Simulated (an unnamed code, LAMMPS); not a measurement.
# Amorphous Hg32S25Se7 (64 atoms): cost and accuracy of settings, part 2 of 2

One fixed geometry of amorphous Hg32S25Se7 (64 atoms) is solved on a ladder of settings. A setting counts as converged where the r.m.s. difference of forces stays under 1 % of the r.m.s. force.

unnamed code; Kohn-Sham DFT, PBE, PAW (set soft_2, large core), plane waves.

The cell: 32 Hg, 25 S and 7 Se. The quench rate of 5 K/ps is many orders above laboratory rates. The starting topology of bonds comes from the classical model. Only the Γ point is sampled, in a cell whose shortest periodic width is 12 Å. No spin–orbit coupling is included.

So far. Step 11 (A changed input): The fault in the input: a cutoff in the wrong unit (basis.ecutwfc = "520 ev"). The fix is to take out basis.ecutwfc. Step 12 (Changed: basis.ecutwfc = "29.4 Ry" and …): Forces differ from the reference by 9.3 meV/Å r.m.s., 1.9 % of their size; the pressure by -1.7 GPa.

### Step 14. The reference in detail

With the settings judged, the reference run is read for its physics.

Neighbours are counted within 3.15 Å (Hg-S), 3.33 Å (Hg-Se).

Length of the force by element and coordination:

```csv
element,coordination,atoms,mean length of the force (eV/Å),spread,least,most
Hg,all,32,0.746,0.303,0.137,1.50
Hg,2,1,1.12,0,1.12,1.12
Hg,3,13,0.752,0.211,0.290,1.05
Hg,4,18,0.721,0.351,0.137,1.50
S,all,25,0.763,0.302,0.325,1.51
S,2,5,0.663,0.272,0.325,0.933
S,3,9,0.785,0.375,0.325,1.51
S,4,10,0.773,0.236,0.381,1.28
S,5,1,0.963,0,0.963,0.963
Se,all,7,1.01,0.38,0.483,1.60
Se,3,1,0.483,0,0.483,0.483
Se,4,3,1.21,0.292,0.887,1.60
Se,5,2,1.10,0.378,0.721,1.48
Se,6,1,0.782,0,0.782,0.782
```

Löwdin charges by element and coordination (they lack the spilled electrons, 0.097 e an atom on average):

```csv
element,coordination,atoms,mean charge (e),spread,least,most
Hg,all,32,0.960,0.119,0.519,1.13
Hg,2,1,0.519,0,0.519,0.519
Hg,3,13,0.914,0.0665,0.762,1.02
Hg,4,18,1.02,0.0794,0.816,1.13
S,all,25,-0.750,0.129,-0.930,-0.462
S,2,5,-0.555,0.0847,-0.711,-0.462
S,3,9,-0.750,0.0579,-0.846,-0.653
S,4,10,-0.829,0.0801,-0.920,-0.639
S,5,1,-0.930,0,-0.930,-0.930
Se,all,7,-0.821,0.103,-0.891,-0.574
Se,3,1,-0.574,0,-0.574,-0.574
Se,4,3,-0.860,0.0119,-0.871,-0.844
Se,5,2,-0.852,0.0192,-0.871,-0.832
Se,6,1,-0.891,0,-0.891,-0.891
```

Density of states as counts of states in windows of 1 eV (from the Fermi level), total and the larger projections:

```csv
from (eV),to (eV),total,Hg d,S p,Hg s,Se p
-10,-8,0.0,0.0,0.0,0.0,0.0
-8,-7,80.7,67.5,7.8,2.0,3.1
-7,-6,232.6,217.4,7.7,2.8,2.4
-6,-5,21.9,10.1,3.9,5.1,1.8
-5,-4,34.9,6.6,11.5,11.1,3.7
-4,-3,25.2,2.9,13.3,4.0,3.4
-3,-2,40.0,3.9,25.8,1.7,6.7
-2,-1,48.5,4.7,30.6,1.7,9.2
-1,0,28.3,1.6,18.8,2.4,3.7
0,1,19.5,0.5,9.6,5.5,1.6
1,2,24.3,0.4,8.3,10.0,1.9
2,3,21.9,0.2,5.4,8.4,2.3
3,4,18.4,0.1,1.4,1.5,0.5
4,5,31.8,0.1,1.3,0.9,0.4
```

The curve was stored every 0.100 eV, coarse against its broadening of 0.08 eV, so these counts are rough.

Between -14 and -10 eV lie 64 more states.

The levels nearest the highest filled one (over half full), pooled over k-points and spins:

```csv
level less the highest filled one (eV),occupation
-0.374,2
-0.208,2
-0.155,2
-0.122,2
-0.0388,1.98
0,1.75
0.0797,0.272
0.187,0
0.291,0
0.352,0
0.501,0
0.547,0
```

Electrostatic potential energy in the bc plane at fractional x = 0.064, with atoms of Hg and S and Se within 0.2 Å of it. With pseudopotentials it is smooth inside the atoms' cores, unlike the true potential.

Ten even steps from '0' (-45 eV) to '9' (11 eV), each cell a mean:
```
7411379999899999999976679973332699
9877899999999999999999999986436899
9999999998899999999999999998889999
9999999998889999999988999875689999
9999999988899999997534788610027999
9999999888999999984000378500017999
9999999888999999985000378741258999
9999888899999999998545799988899999
9984224799999999999999999999999999
9850000589999999999999999999999999
9851001589999998999999999999999999
9986446899999988899999999999999999
9999999865579988899999755789998999
9999999623248999999997200168988899
9999999623248999999996100048998999
9999999865689999999998411379999999
9999999999999999999999887899999999
9999999999999999999999999999998889
9999999999999999999999999999987678
9999999999999999999999999999987789
9999999998889999999988889999999999
9755789984336899999842248999999999
6100168972224899999610005898668999
5000048985347999999720027884223799
```
Columns run along b (12.1 Å; values clipped at the 3rd and 97th percentile), rows up along c (12.1 Å). Atoms in or near the plane, at fractional coordinates: Hg at (0.14, 0.58), Hg at (0.08, 0.02), Hg at (0.70, 0.40), S at (0.28, 0.41), S at (0.85, 0.98), Se at (0.81, 0.77).

Valence density in the bc plane at fractional x = 0.064, with atoms of Hg and S and Se within 0.2 Å of it. It is the smooth field of the valence electrons, not physical close to the nuclei.

Values in e/Å³, 13 rows by 16 columns, each cell a mean:
```
0.7 1.6 0.6 0.1 0.2 0.2 0.1 0.0 0.1 0.3 0.5 0.2 0.5 0.8 0.8 0.2
0.0 0.1 0.1 0.1 0.3 0.2 0.1 0.0 0.1 0.1 0.1 0.1 0.3 0.5 0.2 0.0
0.0 0.0 0.1 0.3 0.4 0.2 0.1 0.1 0.4 1.7 1.0 0.4 0.6 0.6 0.3 0.0
0.0 0.1 0.2 0.4 0.3 0.1 0.0 0.1 0.8 3.0 1.8 0.4 0.6 0.6 0.3 0.0
0.1 0.9 1.7 0.6 0.1 0.0 0.0 0.1 0.2 0.4 0.2 0.1 0.1 0.1 0.1 0.0
0.2 2.1 3.6 1.3 0.1 0.1 0.1 0.2 0.1 0.1 0.1 0.0 0.0 0.0 0.1 0.0
0.1 0.4 0.8 0.5 0.6 0.3 0.3 0.3 0.2 0.1 0.3 0.5 0.2 0.2 0.3 0.1
0.1 0.1 0.1 0.7 0.7 0.8 0.2 0.1 0.1 0.2 2.0 3.4 1.1 0.3 0.5 0.2
0.1 0.1 0.1 0.3 0.7 0.4 0.1 0.0 0.0 0.1 1.0 1.9 0.6 0.1 0.1 0.1
0.1 0.0 0.0 0.0 0.1 0.1 0.0 0.0 0.0 0.0 0.1 0.1 0.1 0.1 0.4 0.3
0.1 0.0 0.0 0.0 0.1 0.1 0.0 0.0 0.0 0.1 0.1 0.1 0.1 0.2 0.6 0.4
0.4 0.9 0.3 0.2 0.7 0.7 0.2 0.0 0.1 0.8 1.7 0.5 0.1 0.2 0.2 0.1
1.9 3.7 1.6 0.4 0.9 0.9 0.3 0.1 0.2 1.7 3.3 1.1 0.5 0.8 0.7 0.3
```
Columns run along b (12.1 Å), rows up along c (12.1 Å). Atoms in or near the plane, at fractional coordinates: Hg at (0.14, 0.58), Hg at (0.08, 0.02), Hg at (0.70, 0.40), S at (0.28, 0.41), S at (0.85, 0.98), Se at (0.81, 0.77).

Mean Löwdin charges: Hg +0.96, S -0.75, Se -0.82 e (they miss 1.1 % of the electrons, so they add up to more than the cell's charge). Within 0.4 eV of the Fermi level the largest share is S p (69 % of the projected weight).

### Step 15. Distances and neighbours

Bonds and neighbours are counted at the geometry of the runs.

Density 7.29 g/cm³, 27.66 Å³ an atom.

g(r), total and by pair (bins of 0.2 Å):

```csv
r (Å),total,Hg-Hg,Hg-S,Hg-Se,S-S,S-Se,Se-Se
2.40,0.74,0.00,1.89,0.00,0.00,0.00,0.00
2.60,3.53,0.00,7.33,5.57,0.00,0.60,0.00
2.80,1.08,0.00,0.92,5.78,0.56,0.00,0.00
3.00,0.74,0.15,0.40,1.76,2.29,0.00,0.00
3.20,0.27,0.41,0.17,0.00,0.67,0.00,0.00
3.40,0.33,0.60,0.23,0.00,0.59,0.00,0.00
3.60,0.69,1.59,0.20,0.25,0.71,0.30,4.44
3.80,0.69,1.52,0.18,0.42,0.94,0.27,2.07
4.00,1.17,1.97,0.49,0.97,1.26,2.27,0.00
4.20,1.89,3.05,1.14,0.18,2.41,2.72,4.83
4.40,1.71,1.71,1.59,1.11,2.09,2.09,2.97
4.60,1.38,1.04,1.21,0.89,1.40,3.46,2.69
4.80,0.97,0.73,1.45,0.82,0.59,0.35,1.24
5.00,0.78,0.38,1.05,1.38,0.54,0.33,1.19
5.20,1.03,0.82,1.23,1.04,0.92,1.05,0.00
5.40,0.85,0.85,0.97,0.97,0.77,0.42,0.00
5.60,0.58,0.57,0.70,0.60,0.58,0.13,0.00
5.80,0.92,0.94,1.05,0.83,0.67,0.84,0.88
```

Bonds by pair of elements; cutoffs follow the first minimum of g(r), held within bounds set by covalent radii, and pairs that aren't listed don't count as bonded:

```csv
pair A-B,cutoff (Å),bonds,mean length (Å),spread (Å),shortest (Å),B about A,A about B
Hg-S,3.15,82,2.62,0.134,2.42,2.56,3.28
Hg-Se,3.33,31,2.74,0.146,2.52,0.969,4.43
```

How many atoms have how many bonded neighbours:

```csv
element,mean,2,3,4,5,6
Hg,3.53,1,13,18,0,0
S,3.28,5,9,10,1,0
Se,4.43,0,1,3,2,1
```

Rings of the network by King's shortest-path rule, up to 12 atoms, one path for each pair of neighbours; H, halogens, alkali and alkaline-earth atoms are left out, and the last column divides by all other atoms, bonded or not:

```csv
ring size (atoms),rings,per network atom
4,7,0.109
6,53,0.828
8,33,0.516
10,19,0.297
12,1,0.016
```

For some of the pairs, g(r) has its first main peak near 2.6 Å (Hg-S), 2.7 Å (Hg-Se) and 3.0 Å (S-S). Counting bonds as in the table, 56 % of Hg atoms have 4, 40 % of S atoms have 4 and 43 % of Se atoms have 4 bonded neighbours. Rings of 6 atoms are the most common (47 % of those counted); sizes run from 4 to 12, where the search stops.

Local excerpt of 13 atoms (numbers count through the whole input) about Se61, which bears the longest force; x, y, z are measured from there.

```csv
atom,x,y,z,distance (Å),bonds,Löwdin charge (e),Fx,Fy,Fz (eV/Å)
Se61,0.00,0.00,0.00,0.00,4,-0.84,0.39,0.57,-1.44
Hg23,0.37,-1.34,2.11,2.52,4,1.12,0.81,-0.56,1.13
Hg9,-1.92,1.62,0.85,2.66,3,0.95,-0.32,0.16,0.58
Hg14,-0.32,-1.77,-2.05,2.73,3,0.95,-0.62,0.09,0.22
Hg7,1.89,1.96,-0.39,2.75,4,1.13,-0.13,-0.68,-0.77
Se64,-2.19,-2.11,2.02,3.65,4,-0.87,-0.53,-0.52,-0.49
Hg16,-3.50,-1.51,-0.30,3.83,4,1.03,0.37,-0.06,0.46
S35,-3.75,1.08,-0.77,3.97,4,-0.84,-0.35,0.57,0.39
S48,0.48,0.53,3.92,3.99,2,-0.71,-0.04,-0.06,-0.32
S40,1.97,3.46,1.51,4.26,4,-0.85,1.03,0.59,0.48
S53,4.02,0.88,-1.09,4.26,3,-0.79,-0.02,-0.36,0.00
S42,1.82,-2.78,-2.71,4.28,4,-0.89,0.34,-0.06,0.16
S51,1.56,3.10,-2.69,4.39,3,-0.71,-0.52,0.48,-0.65
```

The column of bonds counts only the pairs Hg-S within 3.15 Å, Hg-Se within 3.33 Å; other neighbours, such as metal atoms beside each other in a compound, aren't counted, and periodic images can show an atom twice.

### Step 16. Results

| Quantity | Value |
| --- | --- |
| free energy per atom | -6138.6044 eV/atom |
| pressure | 1.379 GPa |
| r.m.s. force component | 0.4884 eV/Å |
| wall time of the 7 DFT runs | 8.4 min |

Tightening the reference moves its forces by 0.059 % with a cutoff of 600 eV, within the tolerance. No finished run tests a denser k-mesh on its own, so convergence there is open, and in a cell without a clear gap sampling can be the largest error. Of the other numerical variants, support functions medium (0.18 %) stays within 1 % of the reference. Among the changes of functional, dispersion, potentials or spin set against this reference that can be judged, functional BLYP moves the forces most, by 96 meV/Å r.m.s. (20 %). Left aside here: r2SCAN+rVV10 (small core, 500 eV) (74 meV/Å) and basis.ecutwfc = "29.4 Ry" and hamiltonian.dispersion = "d3bjatm" (9.3 meV/Å). At 64 atoms the run with support functions medium takes roughly 4.1 times the time of plane waves (whose run also made extra analyses, so the like-for-like ratio is larger), in 19 SCF cycles against 14. Differences between support functions and plane waves include what basis error the plane-wave run still has.

Counting bands leaves a spacing of only 0.080 eV (at Γ alone), which the smearing bridges: 2 levels are partly filled by over 2 %, so a gap, if any, is small at this level. Counting bonds as in the table, 56 % of Hg atoms have 4, 40 % of S atoms have 4 and 43 % of Se atoms have 4 bonded neighbours.

What to keep in mind: The force components of 0.49 eV/Å r.m.s. reflect the temperature of the frame as well as the gap between the generating potential and DFT. The pressure of a single frame lacks the kinetic term.

Wall times in the study that this comes from, which may hold more runs than are used here (Hg32Se7S25, 64 atoms), on shared hosts:

| program | run | level | k-mesh | cutoff | hardware | runs | wall time |
| --- | --- | --- | --- | --- | --- | --- | --- |
| unnamed code | SCF and DOS | PBE | 1×1×1 | 420 eV | 4 threads of AMD EPYC 7R13 (Zen 3) | 2 | 35 to 36 s each |
| unnamed code | SCF and DOS | PBE | 1×1×1 | 600 eV | 4 threads of AMD EPYC 7R13 (Zen 3) | 1 | 39 s |
| unnamed code | SCF and DOS | r2SCAN+rVV10 | 1×1×1 | 500 eV | 4 threads of AMD EPYC 7R13 (Zen 3) | 1 | 3.3 min |
| unnamed code | SCF and DOS | PBE, medium-accuracy support functions | 1×1×1 | 420 eV | 4 threads of AMD EPYC 7R13 (Zen 3) | 1 | 2.5 min |
| unnamed code | SCF and DOS | BLYP | 1×1×1 | 420 eV | 4 threads of AMD EPYC 7R13 (Zen 3) | 1 | 25 s |
| unnamed code | SCF and DOS | PBE+D3(BJ) | 1×1×1 | 400 eV | 4 threads of AMD EPYC 7R13 (Zen 3) | 1 | 18 s |

[Logs are printed without paths, hosts, clocks, repeated set-up lines and the standing remarks that a program may print on its own settings, such as how far it seeks lower states.]

[Hosts, paths, dates, database ids (printed as entryN), source tags and the programs' standing remarks are cut or masked in the printed files.]
